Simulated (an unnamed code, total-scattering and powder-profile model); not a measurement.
**Reading a pair distribution function**

The sample is crystalline CsRuBr3. G(r) = 4πr[ρ(r) − ρ₀] is calculated in real space: each pair gives a Gaussian of variance (Ui + Uj)(1 − δ₂/r² + Qbroad²r²) and weight bi bj/⟨b⟩², damped by exp(−(Qdamp r)²/2) and cut at Qmax. Settings: X-ray weights (bi = Z), Uiso Cs 0.0074, Ru 0.0094, Br 0.0104 Å², Qmax 22 Å⁻¹, Qdamp 0.045 Å⁻¹, Qbroad 0 Å⁻¹, δ₂ 2 Å², r up to 20.0 Å.

| r (Å) | G (Å⁻²) |
| --- | --- |
| 0.90 | -0.43 |
| 1.10 | -0.50 |
| 1.20 | -0.57 |
| 1.40 | -0.65 |
| 1.50 | -0.71 |
| 1.70 | -0.79 |
| 1.80 | -0.85 |
| 2.00 | -0.94 |
| 2.20 | -0.97 |
| 2.30 | -0.87 |
| 2.50 | 1.34 |
| 2.60 | 1.58 |
| 2.80 | -0.91 |
| 3.00 | -1.35 |
| 3.10 | -1.46 |
| 3.30 | -1.25 |
| 3.40 | -0.09 |
| 3.60 | 5.89 |
| 3.70 | 4.98 |
| 3.90 | -1.02 |
| 4.10 | -1.81 |
| 4.20 | -1.48 |
| 4.40 | 1.07 |
| 4.50 | 0.98 |
| 4.70 | -1.76 |
| 4.80 | -1.96 |
| 5.00 | -0.14 |
| 5.20 | 0.82 |
| 5.30 | -0.80 |
| 5.50 | -1.48 |
| 5.60 | 0.11 |
| 5.80 | 1.35 |
| 6.00 | -1.16 |
| 6.10 | 0.53 |
| 6.30 | 5.40 |
| 6.40 | 2.94 |
| 6.60 | -2.39 |
| 6.70 | -2.90 |
| 6.90 | -2.91 |
| 7.10 | -0.77 |
| 7.20 | 1.29 |
| 7.40 | -0.10 |
| 7.50 | -0.99 |
| 7.70 | 0.63 |
| 7.90 | -0.35 |
| 8.00 | 1.17 |
| 8.20 | 1.78 |
| 8.30 | 0.05 |
| 8.50 | 1.22 |
| 8.60 | 0.30 |
| 8.80 | -1.34 |
| 9.00 | -1.54 |
| 9.10 | -1.76 |
| 9.30 | -0.71 |
| 9.40 | 0.80 |
| 9.60 | 6.14 |
| 9.70 | 3.78 |
| 9.90 | -3.19 |
| 10.10 | -3.51 |
| 10.20 | -2.69 |
| 10.40 | -1.54 |
| 10.50 | -0.25 |
| 10.70 | 1.05 |
| 10.90 | 2.54 |
| 11.00 | 1.38 |
| 11.20 | -0.11 |
| 11.30 | 0.15 |
| 11.50 | 1.73 |
| 11.60 | 1.04 |
| 11.80 | -0.02 |

**Question.** Assign the peaks at low r and give the coordination.

| maximum (Å) | G (Å⁻²) | heaviest pairs near it |
| --- | --- | --- |
| 2.56 | 1.7 | Ru–Br 2.567 Å, 6 per Ru on average |
| 3.63 | 6.1 | Cs–Br 3.630 Å, 12 per Cs on average; Br–Br 3.630 Å, 8 per Br on average |

Weights bi bj/⟨b⟩² an atom pair: Cs–Cs 1.82, Cs–Ru 1.45, Cs–Br 1.16, Ru–Ru 1.16, Ru–Br 0.93, Br–Br 0.74.

Below the shortest distance G follows −4πρ₀r with ρ₀ = 0.0370 Å⁻³, a slope of -0.465 Å⁻³. The cut at Qmax adds ripples of period 2π/Qmax = 0.29 Å.

The structure:

Space group Pm-3m (no. 221), a = 5.1331 Å.

| site | atom | x | y | z |
| --- | --- | --- | --- | --- |
| 1a | Cs | 0 | 0 | 0 |
| 1b | Ru | 1/2 | 1/2 | 1/2 |
| 3c | Br | 1/2 | 1/2 | 0 |

A made-up structure: cell and coordinates come from a PBEsol relaxation of a made-up starting structure.

Cost of the run (unnamed code, cell relaxation, PBEsol, CsRuBr3, 5 atoms, k-mesh 5×5×5, cutoff 420 eV): 4.7 s of wall time on 4 threads of Intel Xeon Platinum 8559C (Emerald Rapids), shared host.

[A formula made up here can match a known compound.]
